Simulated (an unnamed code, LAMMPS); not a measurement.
# Glassy 62P2O5-14Al2O3-24BaO (mol %) (160 atoms): a short ab initio trajectory, part 2 of 3

Wanted: a short trajectory of glassy 62P2O5-14Al2O3-24BaO (mol %) (160 atoms) with its pair distributions.

unnamed code; Kohn-Sham DFT, PBE, PAW (set soft_2), plane waves.

The cell: 36 P, 8 Al, 7 Ba and 109 O. The quench rate of 100 K/ps is many orders above laboratory rates. The starting topology of bonds comes from the classical model. Only the Γ point is sampled, in a cell whose shortest periodic width is 13 Å. No spin–orbit coupling is included.

So far. Step 3 (Dynamics started at 300 K): Mean square displacement from the first frame to the last: P 0.039 Å², Al 0.062 Å², Ba 0.027 Å², O 0.086 Å².

## Step 3: Dynamics started at 300 K (continued)

Mean square displacement against time lag:

| time lag (fs) | Al (Å²) | Ba (Å²) | O (Å²) | P (Å²) |
| --- | --- | --- | --- | --- |
| 1.0 | 4.0e-5 | 8.4e-6 | 7.9e-5 | 4.9e-5 |
| 2.0 | 1.6e-4 | 3.3e-5 | 3.2e-4 | 1.9e-4 |
| 3.0 | 3.6e-4 | 7.5e-5 | 7.1e-4 | 4.3e-4 |
| 6.0 | 0.00143 | 3.0e-4 | 0.00280 | 0.00169 |
| 7.0 | 0.00195 | 4.1e-4 | 0.00378 | 0.00227 |
| 8.0 | 0.00253 | 5.3e-4 | 0.00488 | 0.00291 |
| 10.0 | 0.00391 | 8.3e-4 | 0.00742 | 0.00437 |
| 11.0 | 0.00471 | 1.0e-3 | 0.00883 | 0.00516 |
| 13.0 | 0.00647 | 0.00139 | 0.0119 | 0.00682 |
| 15.0 | 0.00845 | 0.00184 | 0.0152 | 0.00853 |
| 16.0 | 0.00951 | 0.00209 | 0.0170 | 0.00939 |
| 17.0 | 0.0106 | 0.00236 | 0.0187 | 0.0102 |
| 19.0 | 0.0129 | 0.00293 | 0.0223 | 0.0119 |
| 21.0 | 0.0153 | 0.00356 | 0.0260 | 0.0135 |
| 22.0 | 0.0165 | 0.00390 | 0.0278 | 0.0142 |
| 24.0 | 0.0189 | 0.00461 | 0.0313 | 0.0156 |
| 25.0 | 0.0202 | 0.00499 | 0.0331 | 0.0163 |
| 26.0 | 0.0214 | 0.00538 | 0.0349 | 0.0169 |
| 29.0 | 0.0250 | 0.00664 | 0.0400 | 0.0188 |
| 30.0 | 0.0261 | 0.00708 | 0.0416 | 0.0193 |
| 32.0 | 0.0284 | 0.00801 | 0.0449 | 0.0204 |

Over the second half of 63 fs the temperature averages 542 K with swings of 27 K r.m.s. The conserved energy stays within 0.14 meV/atom, peak to peak. From first frame to last O has the largest mean square displacement, 0.086 Å² at the end; the farthest move is 0.57 Å. The mean temperature of 542 K lies well off the 300 K of the input, so the thermostat hasn't yet brought the run to equilibrium. The count of bonds goes from 225 in the first frame to 224 in the last, by one set of cutoffs: 3 pairs passed out of them and 2 came within. The run spans 0.06 ps, too short for its means to be equilibrium values.

## Step 4: Local order late in the run

The g(r) is a mean over the second half; what follows it is taken at the last frame.

Density 2.89 g/cm³, 14.49 Å³ an atom.

Mean of 17 frames. Pair distribution functions g(r), in bins of 0.2 Å:

| r (Å) | total | O-O | O-P | O-Al | O-Ba | P-P | P-Al |
| --- | --- | --- | --- | --- | --- | --- | --- |
| 1.40 | 1.01 | 0.00 | 3.29 | 0.00 | 0.00 | 0.00 | 0.00 |
| 1.60 | 3.02 | 0.00 | 9.69 | 0.51 | 0.00 | 0.00 | 0.00 |
| 1.80 | 0.82 | 0.00 | 0.72 | 8.78 | 0.00 | 0.00 | 0.00 |
| 2.00 | 0.13 | 0.00 | 0.08 | 1.56 | 0.00 | 0.00 | 0.00 |
| 2.20 | 0.04 | 0.01 | 0.04 | 0.43 | 0.00 | 0.00 | 0.00 |
| 2.40 | 0.85 | 1.73 | 0.02 | 0.05 | 0.65 | 0.00 | 0.00 |
| 2.60 | 1.86 | 3.75 | 0.03 | 0.00 | 1.92 | 0.10 | 0.00 |
| 2.80 | 0.70 | 1.18 | 0.07 | 0.00 | 2.13 | 0.10 | 0.00 |
| 3.00 | 0.70 | 0.82 | 0.29 | 0.10 | 1.19 | 2.08 | 1.91 |
| 3.20 | 0.85 | 0.72 | 0.46 | 0.43 | 0.90 | 2.62 | 6.95 |
| 3.40 | 0.73 | 0.69 | 0.80 | 0.69 | 0.80 | 0.27 | 1.78 |
| 3.60 | 0.90 | 0.65 | 1.35 | 1.22 | 0.89 | 0.10 | 0.54 |
| 3.80 | 1.11 | 0.70 | 1.81 | 1.67 | 0.65 | 0.34 | 0.23 |
| 4.00 | 1.31 | 0.88 | 1.96 | 1.89 | 0.46 | 1.24 | 0.20 |
| 4.20 | 1.12 | 0.81 | 1.45 | 1.75 | 0.96 | 1.02 | 0.85 |
| 4.40 | 1.04 | 0.98 | 1.03 | 1.61 | 1.07 | 1.17 | 0.34 |
| 4.60 | 1.01 | 1.17 | 0.71 | 0.79 | 1.12 | 1.60 | 1.23 |
| 4.80 | 1.14 | 1.48 | 0.71 | 0.76 | 0.89 | 1.35 | 1.45 |
| 5.00 | 1.10 | 1.31 | 0.77 | 0.48 | 1.86 | 1.57 | 1.16 |
| 5.20 | 1.06 | 1.14 | 0.85 | 0.84 | 1.47 | 1.04 | 1.42 |
| 5.40 | 0.97 | 0.96 | 1.03 | 0.62 | 0.90 | 1.17 | 1.03 |
| 5.60 | 0.96 | 0.91 | 0.99 | 1.26 | 0.73 | 1.09 | 0.75 |
| 5.80 | 0.90 | 0.84 | 1.00 | 1.24 | 0.63 | 0.77 | 0.83 |
| 6.00 | 0.92 | 0.89 | 1.07 | 0.90 | 0.87 | 0.62 | 0.92 |
| 6.20 | 0.97 | 0.84 | 1.23 | 0.90 | 1.14 | 0.58 | 0.76 |
| 6.40 | 0.97 | 0.90 | 1.10 | 1.02 | 0.98 | 0.66 | 0.90 |

Bonds by pair of elements; cutoffs follow the first minimum of g(r), held within bounds set by covalent radii, and pairs that aren't listed don't count as bonded:

| pair A-B | cutoff (Å) | bonds | mean length (Å) | spread (Å) | shortest (Å) | B about A | A about B |
| --- | --- | --- | --- | --- | --- | --- | --- |
| O-P | 2.11 | 144 | 1.56 | 0.078 | 1.42 | 1.32 | 4 |
| O-Al | 2.49 | 36 | 1.83 | 0.13 | 1.69 | 0.33 | 4.5 |
| O-Ba | 3.33 | 44 | 2.85 | 0.238 | 2.40 | 0.404 | 6.29 |

How many atoms have how many bonded neighbours:

| element | mean | 1 | 2 | 3 | 4 | 5 | 6 | 7 | 8 |
| --- | --- | --- | --- | --- | --- | --- | --- | --- | --- |
| Al | 4.5 | 0 | 0 | 0 | 4 | 4 | 0 | 0 | 0 |
| Ba | 6.29 | 0 | 0 | 0 | 0 | 2 | 2 | 2 | 1 |
| O | 2.06 | 11 | 82 | 15 | 1 | 0 | 0 | 0 | 0 |
| P | 4 | 0 | 0 | 0 | 36 | 0 | 0 | 0 | 0 |

Bond angles, per cent of each kind in bins of 5°:

| angle (°) | O-P-O | O-Ba-O | O-Al-O | Ba-O-P | Al-O-P |
| --- | --- | --- | --- | --- | --- |
| 45–50 | 0.0 | 3.3 | 0.0 | 0.0 | 0.0 |
| 50–55 | 0.0 | 1.7 | 0.0 | 0.0 | 0.0 |
| 55–60 | 0.0 | 3.3 | 0.0 | 0.0 | 0.0 |
| 60–65 | 0.0 | 4.2 | 0.0 | 0.0 | 0.0 |
| 65–70 | 0.0 | 5.8 | 0.0 | 0.0 | 0.0 |
| 70–75 | 0.0 | 6.7 | 0.0 | 0.0 | 0.0 |
| 75–80 | 0.0 | 9.2 | 4.7 | 2.2 | 0.0 |
| 80–85 | 0.0 | 5.8 | 3.1 | 0.0 | 0.0 |
| 85–90 | 0.0 | 4.2 | 12.5 | 0.0 | 0.0 |
| 90–95 | 0.9 | 6.7 | 10.9 | 6.5 | 0.0 |
| 95–100 | 9.3 | 5.8 | 6.2 | 6.5 | 0.0 |
| 100–105 | 13.9 | 2.5 | 10.9 | 8.7 | 0.0 |
| 105–110 | 32.4 | 4.2 | 17.2 | 4.3 | 0.0 |
| 110–115 | 23.6 | 3.3 | 6.2 | 10.9 | 0.0 |
| 115–120 | 16.2 | 5.0 | 10.9 | 13.0 | 0.0 |
| 120–125 | 3.7 | 4.2 | 3.1 | 2.2 | 2.8 |
| 125–130 | 0.0 | 3.3 | 4.7 | 6.5 | 0.0 |
| 130–135 | 0.0 | 0.8 | 1.6 | 4.3 | 8.3 |
| 135–140 | 0.0 | 3.3 | 0.0 | 2.2 | 11.1 |
| 140–145 | 0.0 | 2.5 | 0.0 | 6.5 | 8.3 |
| 145–150 | 0.0 | 2.5 | 0.0 | 4.3 | 36.1 |
| 150–155 | 0.0 | 1.7 | 1.6 | 10.9 | 8.3 |
| 155–160 | 0.0 | 5.0 | 1.6 | 4.3 | 11.1 |
| 160–165 | 0.0 | 3.3 | 0.0 | 2.2 | 5.6 |
| 165–170 | 0.0 | 0.8 | 3.1 | 0.0 | 5.6 |
| 170–175 | 0.0 | 0.0 | 1.6 | 2.2 | 2.8 |
| 175–180 | 0.0 | 0.8 | 0.0 | 2.2 | 0.0 |

Bond angles (no mean is given where the spread exceeds 20°):

| angle | count | mean (°) | spread (°) |
| --- | --- | --- | --- |
| O-P-O | 216 | 109 | 6.5 |
| O-Ba-O | 120 | - | - |
| O-Al-O | 64 | - | - |
| Ba-O-P | 46 | - | - |
| Al-O-P | 36 | 148 | 10.5 |

Oxygen atoms by the number of network formers (Si, P, Ge, B, Al, As, Ga) bound to them:

| network formers bound to O | O atoms | per cent |
| --- | --- | --- |
| 0 | 0 | 0 |
| 1 | 38 | 34.9 |
| 2 | 71 | 65.1 |

Network units: each former by its oxygen neighbours and how many of them bridge to another former:

| former | O neighbours | bridging O | atoms |
| --- | --- | --- | --- |
| P | 4 | 1 | 1 |
| P | 4 | 2 | 8 |
| P | 4 | 3 | 19 |
| P | 4 | 4 | 8 |
| Al | 4 | 4 | 4 |
| Al | 5 | 5 | 4 |

Bond length by coordination (bonds to H left out):

| element | coordination | atoms | mean bond length (Å) |
| --- | --- | --- | --- |
| Al | 4 | 4 | 1.76 |
| Al | 5 | 4 | 1.88 |
| Ba | 5 | 2 | 2.83 |
| Ba | 6 | 2 | 2.82 |
| Ba | 7 | 2 | 2.82 |
| Ba | 8 | 1 | 2.96 |
| O | 1 | 11 | 1.47 |
| O | 2 | 82 | 1.74 |
| O | 3 | 15 | 2.3 |
| O | 4 | 1 | 2.54 |

Rings of the network by King's shortest-path rule, up to 12 atoms, one path for each pair of neighbours; H, halogens, alkali and alkaline-earth atoms are left out, and the last column divides by all other atoms, bonded or not:

| ring size (atoms) | rings | per network atom |
| --- | --- | --- |
| 8 | 4 | 0.026 |
| 10 | 7 | 0.046 |
| 12 | 7 | 0.046 |

For some of the pairs, g(r) has its first main peak near 2.5 Å (O-O), 1.6 Å (O-P), 1.8 Å (O-Al), 2.8 Å (O-Ba), 3.1 Å (P-P) and 3.2 Å (P-Al). By these cutoffs 50 % of Al atoms have 4 and as many 5, 75 % of O atoms have 2 and all P atoms have 4 bonded neighbours. The O-P-O angle averages 109° with a spread of 6°. 65 % of the oxygens bridge two formers (P and Al) and 35 % are non-bridging. The commonest P unit has 4 oxygens, 3 of them shared with other formers (19 of 36 atoms). Rings of 10 and 12 atoms are the most common (39 % each of those counted); sizes run from 8 to 12, where the search stops.

## Step 5: Single point at the last frame

The last frame is solved once more, with the analyses that the dynamics left out.

input.yaml

```yaml
crystal:
  lattice:
    - [13.2347, 0.0, 0.0]
    - [0.0, 13.2347, 0.0]
    - [0.0, 0.0, 13.2347]
  atoms:
    - { symbol: P, position: [0.40811, 0.09741, 0.7614] }
    - { symbol: P, position: [0.01208, 0.58209, 0.59258] }
    - { symbol: P, position: [0.57205, 0.07822, 0.4497] }
    - { symbol: P, position: [0.54498, 0.71508, 0.37403] }
    - { symbol: P, position: [0.51014, 0.29483, 0.50124] }
    - { symbol: P, position: [0.67869, 0.80569, 0.20196] }
    - { symbol: P, position: [0.23776, 0.88825, 0.98373] }
    - { symbol: P, position: [0.29084, 0.22928, 0.90643] }
    - { symbol: P, position: [0.14863, 0.0414, 0.51979] }
    - { symbol: P, position: [0.1546, 0.5596, 0.94208] }
    - { symbol: P, position: [0.30005, 0.25942, 0.22978] }
    - { symbol: P, position: [0.0736, 0.50447, 0.27433] }
    - { symbol: P, position: [0.82777, 0.46924, 0.11884] }
    - { symbol: P, position: [0.5336, 0.56711, 0.9357] }
    - { symbol: P, position: [0.1786, 0.4259, 0.61293] }
    - { symbol: P, position: [0.98848, 0.84856, 0.70396] }
    - { symbol: P, position: [0.84108, 0.29706, 0.4798] }
    - { symbol: P, position: [0.77102, 0.01692, 0.56976] }
    - { symbol: P, position: [0.80147, 0.60052, 0.52821] }
    - { symbol: P, position: [0.07996, 0.17179, 0.18986] }
    - { symbol: P, position: [0.38469, 0.87887, 0.7102] }
    - { symbol: P, position: [0.72204, 0.49087, 0.81515] }
    - { symbol: P, position: [0.86274, 0.49833, 0.3444] }
    - { symbol: P, position: [0.60546, 0.32698, 0.71478] }
    - { symbol: P, position: [0.42318, 0.40323, 0.82552] }
    - { symbol: P, position: [0.8402, 0.76572, 0.8567] }
    - { symbol: P, position: [0.29994, 0.62325, 0.5913] }
    - { symbol: P, position: [0.94451, 0.65195, 0.03064] }
    - { symbol: P, position: [0.94099, 0.25565, 0.69243] }
    - { symbol: P, position: [0.93575, 0.28164, 0.04342] }
    - { symbol: P, position: [0.60456, 0.39999, 0.31101] }
    - { symbol: P, position: [0.04409, 0.95485, 0.11409] }
    [... 122 atom lines left out ...]
    - { symbol: O, position: [0.33804, 0.87468, 0.375] }
    - { symbol: O, position: [0.79136, 0.91019, 0.53179] }
    - { symbol: O, position: [0.03728, 0.14978, 0.2926] }
    - { symbol: O, position: [0.65867, 0.43152, 0.72312] }
    - { symbol: O, position: [0.08288, 0.48867, 0.57369] }
    - { symbol: O, position: [0.97803, 0.91509, 0.20647] }
kpoints:
  mp_grid: { grid: [1, 1, 1] }
hamiltonian:
  xc: pbe
scf:
  occupations: { method: fermi_dirac, width: 0.025 }
output:
  forces: true
  stress: true
  populations: true
  dos:
    method: { smearing: { sigma: 0.1 } }
    de: 0.1
    projected: { site_lists: { Al: [Al], Ba: [Ba], O: [O], P: [P] } }
  eigenvalues: true
  write_density: true
  write_potential: true
  volumetric_format: npy
```

Started as:

```bash
$ dft run input.yaml --threads 4 --pin off --max-ram 8192MiB --backend cpu --events-out ev --progress --plain --runs-dir out
```

Numbers of over 12 decimals in the logs are rounded to 6 here.

What it wrote:

```text
[...]
Crystal: 160 atoms, lattice volume = 2318.154 Å³
Basis set: ecut = 420 eV, 45385 PW (Γ), exchange–correlation on 180×180×180 points (8 copies of the dense FFT grid, shifted against one another)
Bands: 624, of which v1, the nominal top of the filled ones, is band 464 counted from 1 (463 counted from 0)
Symmetry: 1 space group operations
[...]
k-points: 1
[...]
SCF iter   1: F=—  HF=-135087.452132 eV  |F-HF|=—  |Δ(HF+E_count)|=         —  Δρ=3.12e-3  dr2=3.27e-1  ethr=1.77e-3  ⟨swp⟩=9.0  Hψ=3485  notcnv=0  defer=132
[...]
SCF iter  10: F=-135087.404642 eV  HF=-135087.404642 eV  |F-HF|=2.22e-8  |Δ(HF+E_count)|=   1.22e-7  Δρ=1.79e-6  dr2=6.36e-8  ethr=1.08e-11  ⟨swp⟩=32.0  Hψ=7717  notcnv=0
SCF 1 converged in 10 iterations: F = -135087.404642 eV  dr2 = 6.36e-8
[...]
SCF converged after 10 iterations
Free energy (F): -135087.404642 eV
[...]
Internal energy: -135087.404642 eV  (E = F + TS)
E sigma→0 (E₀):  -135087.404642 eV
Fermi energy:    5.370351 eV
[...]
--- Forces (eV/Å), atoms counted from 1 ---
  atom   1  P     -1.00443606     0.59063071     0.19763463
  atom   2  P      2.38855571     2.05578397     1.93893667
  atom   3  P      1.39479817    -2.36233520    -1.77424969
  atom   4  P     -0.24368179    -0.70425959     0.75809226
  atom   5  P     -1.78821127     0.26626750     0.84875295
  atom   6  P     -0.39223178    -1.77260108    -0.10389152
  atom   7  P     -0.18395148     2.80229586    -1.27658214
  atom   8  P     -0.82430808     0.18588518    -1.16968776
  atom   9  P      3.73667245     1.31327330     0.13941143
  atom  10  P      0.46036313     0.86930816     0.10185185
  atom  11  P      0.41369144    -3.32349235     2.92502666
  atom  12  P     -0.05522330    -0.47782259    -3.20363919
  atom  13  P      0.12011965    -0.08214137    -3.22672006
  atom  14  P     -0.69525381    -0.26077781    -3.78787709
[...]
atom 159  O      0.19829483    -2.56285210    -0.00547692
  atom 160  O      0.16285360    -0.00511622     0.04707956
  max |Σ_I F_I| component: 5.88e-5 eV/Å
--- Stress (GPa, compression-positive) ---
        1.183860      -0.772632       0.392680
       -0.772631       1.747992       0.114013
        0.392681       0.114011       0.588141
  P = ⅓ Tr σ = 1.1733 GPa (11.733 kbar)
--- Band table (eV) ---
[...]
--- Löwdin populations: 160 sites ---
  site symbol       q [e]
     0      P      2.8201
     1      P      2.8183
     2      P      2.7542
[...]
159      O      6.6957
  spilling = 0.016846 (of n_electrons = 928.000000)
```

Wall time 77 s (4 threads of Arm Neoverse V2, shared host); peak memory 3.7 GiB.

Read from the output:

```
free energy                                      : -135087.4046 eV
free energy per atom                             : -844.2963 eV/atom
SCF cycles                                       : 10
pressure                                         : 1.173 GPa
r.m.s. force component                           : 1.144 eV/Å
longest force                                    : 5.764 eV/Å
Fermi energy                                     : 5.37 eV
gap (highest filled to lowest empty level) : 2.362 eV
spilling of the projection                       : 0.01685
```

Neighbours are counted within 2.11 Å (O-P), 2.49 Å (O-Al), 3.33 Å (O-Ba), the cutoffs taken from the dynamics.

Length of the force by element and coordination:

| element | coordination | atoms | mean length of the force (eV/Å) | spread | least | most |
| --- | --- | --- | --- | --- | --- | --- |
| Al | all | 8 | 1.16 | 0.431 | 0.558 | 1.95 |
| Al | 4 | 4 | 1.26 | 0.261 | 1.02 | 1.66 |
| Al | 5 | 4 | 1.06 | 0.533 | 0.558 | 1.95 |
| Ba | all | 7 | 0.741 | 0.396 | 0.209 | 1.44 |
| Ba | 5 | 2 | 0.623 | 0.178 | 0.445 | 0.801 |
| Ba | 6 | 2 | 0.300 | 0.0918 | 0.209 | 0.392 |
| Ba | 7 | 2 | 1.25 | 0.183 | 1.07 | 1.44 |
| Ba | 8 | 1 | 0.831 | 0 | 0.831 | 0.831 |
| O | all | 109 | 1.47 | 0.830 | 0.170 | 4.09 |
| O | 1 | 11 | 1.50 | 0.895 | 0.377 | 4.04 |
| O | 2 | 82 | 1.40 | 0.718 | 0.170 | 3.15 |
| O | 3 | 15 | 1.69 | 1.13 | 0.578 | 4.09 |
| O | 4 | 1 | 3.39 | 0 | 3.39 | 3.39 |
| P | all | 36 | 2.64 | 1.18 | 0.545 | 5.76 |

Löwdin charges by element and coordination (they lack the spilled electrons, 0.098 e an atom on average):

| element | coordination | atoms | mean charge (e) | spread | least | most |
| --- | --- | --- | --- | --- | --- | --- |
| Al | all | 8 | 1.39 | 0.0318 | 1.34 | 1.43 |
| Al | 4 | 4 | 1.41 | 0.0203 | 1.38 | 1.43 |
| Al | 5 | 4 | 1.36 | 0.0126 | 1.34 | 1.38 |
| Ba | all | 7 | 1.82 | 0.0112 | 1.80 | 1.84 |
| Ba | 5 | 2 | 1.81 | 0.0063 | 1.81 | 1.82 |
| Ba | 6 | 2 | 1.83 | 0.0016 | 1.83 | 1.84 |
| Ba | 7 | 2 | 1.81 | 0.0038 | 1.80 | 1.81 |
| Ba | 8 | 1 | 1.82 | 0 | 1.82 | 1.82 |
| O | all | 109 | -0.800 | 0.0719 | -0.990 | -0.676 |
| O | 1 | 11 | -0.805 | 0.0313 | -0.879 | -0.764 |
| O | 2 | 82 | -0.783 | 0.0658 | -0.951 | -0.676 |
| O | 3 | 15 | -0.875 | 0.0659 | -0.990 | -0.757 |
| O | 4 | 1 | -0.960 | 0 | -0.960 | -0.960 |
| P | all | 36 | 2.19 | 0.054 | 2.06 | 2.30 |

[end of part 2 of 3]

[Logs are printed without paths, hosts, clocks, repeated set-up lines and the standing remarks that a program may print on its own settings, such as how far it seeks lower states.]

[Hosts, paths, dates, database ids (printed as entryN), source tags and the programs' standing remarks are cut or masked in the printed files.]
